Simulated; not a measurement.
# Calculated records

```cif
data_cu14ge
_symmetry_space_group_name_H-M 'P 1'
_symmetry_Int_Tables_number 1
_cell_length_a 4.4213
_cell_length_b 4.4213
_cell_length_c 26.9369
_cell_angle_alpha 90.000
_cell_angle_beta 90.000
_cell_angle_gamma 60.000
_cell_volume 456.02
loop_
_atom_site_label
_atom_site_type_symbol
_atom_site_fract_x
_atom_site_fract_y
_atom_site_fract_z
_atom_site_occupancy
Cu1 Cu 0.00000 0.33333 0.33411 1
Cu2 Cu 0.33333 0.66667 0.33411 1
Cu3 Cu 0.66667 0.00000 0.33411 1
Cu4 Cu 0.00000 0.00000 0.41149 1
Cu5 Cu 0.33333 0.33333 0.41149 1
Cu6 Cu 0.66667 0.66667 0.41149 1
Cu7 Cu 0.00133 0.66667 0.48936 1
Cu8 Cu 0.33200 0.00133 0.48936 1
Cu9 Cu 0.66667 0.33200 0.48936 1
Cu10 Cu 0.99861 0.33473 0.56721 1
Cu11 Cu 0.33473 0.66667 0.56721 1
Cu12 Cu 0.66667 0.99861 0.56721 1
Cu13 Cu 0.00000 0.00000 0.64722 1
Cu14 Cu 0.33333 0.33333 0.64722 1
Ge15 Ge 0.66667 0.66667 0.65159 1
_calc_subject 'Slab bands of Cu(111)-(√3×√3)R30°-Ge surface alloy'
_calc_method 'plane-wave DFT, PBE, built-in PAW (and 2 further levels or steps)'
_calc_program 'unnamed code'
_calc_settings_of_one_run 'cutoff 420 eV, 12×12×1 k-mesh, Fermi-Dirac occupations, smearing width 0.05 eV, surface Cu(111)-(√3×√3)R30°-Ge surface alloy'
_calc_cost '5 runs, 1.6 h in all on 8 threads of Arm Neoverse N1, shared host (the runs of this entry)'
_calc_notes 'The program’s warnings: xc potential rough in thin density. The in-plane lattice is held at a typed value, so part of the relaxation answers the strain against the functional’s own lattice constant. Image-potential states are missing at this level, since the potential falls off too fast in the vacuum.'
_calc_work_function_upper_face '4.62 eV'
_calc_work_function_lower_face '4.83 eV'
_calc_largest_split_over_2k_that_stays_linear_in_k '0.335 eV Å'
```

[Logs are printed without paths, hosts, clocks, repeated set-up lines and the standing remarks that a program may print on its own settings, such as how far it seeks lower states.]

[Hosts, paths, dates, database ids (printed as entryN), source tags and the programs' standing remarks are cut or masked in the printed files.]

[Maps of the electrostatic potential energy from the program leave out the sawtooth potential of an applied field or a dipole correction, so their vacuum need not be flat; planar profiles and work functions include it.]
